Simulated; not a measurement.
Entries from a set of simulations; values are calculated unless marked as measured.

### Relaxing random alloy of the diamond Si-C (dilute carbon) line, x = 0.0625 (64 atoms)

The cell holds 64 atoms: 4 C and 60 Si. Cell: a = 10.660 Å, b = 10.660 Å, c = 10.660 Å, α = 90.0°, β = 90.0°, γ = 89.9°. It derives from Si (diamond Si-C (dilute carbon)) and C, repeated 2×2×2. diamond Si-C (dilute carbon): 64 atoms, 4 of 64 Si sites given to C at random, cell and internal coordinates interpolated linearly between the end members (Vegard's rule), displaced by a Gaussian of 0.02 Å. Lattice constants are starting values near those of PBE; then relaxed.

- method: Kohn-Sham DFT, PBE, PAW (set soft_2), plane waves (and 3 further levels or steps)
- program: unnamed code
- settings of one run: cutoff 420 eV, 2×2×2 k-mesh, Fermi-Dirac occupations, smearing width 0.025 eV, threads 4, repeats 1×1×1, PAW set soft 2
- cost: 7 runs, 13 min in all on 4 threads of Arm Neoverse V1, shared host (the runs of this entry)
- notes: The program’s warnings: structure snapped to symmetry. Filled and empty levels are parted by 0.324 eV (on the run’s k-points); a semilocal functional tends to put such gaps too low. The host structure and its lattice constant were typed by rule, without a check against the phase diagram.
- energy change in the relaxation: -125.9 meV/atom
- r.m.s. displacement: 0.194 Å
- largest displacement: 0.466 Å
- free energy per atom: -611.6532 eV/atom
- density: 2.376 g/cm³
- pressure: 0.01335 GPa
- r.m.s. force component: 0.00775 eV/Å
- spacing of highest filled and lowest empty level: 0.3235 eV
- wall time of the 7 DFT runs: 13 min

Relaxation lowers the energy by 126 meV/atom and moves atoms by 0.19 Å r.m.s.; the r.m.s. force component goes from 0.79 to 0.0077 eV/Å. Displacements are taken in the final cell, so they leave out its strain. By the final cutoffs 0 of 116 bonded pairs parted and 12 joined. The cell shrank by 1.1 % in volume.

[Hosts, paths, dates, database ids (printed as entryN), source tags and the programs' standing remarks are cut or masked in the printed files.]
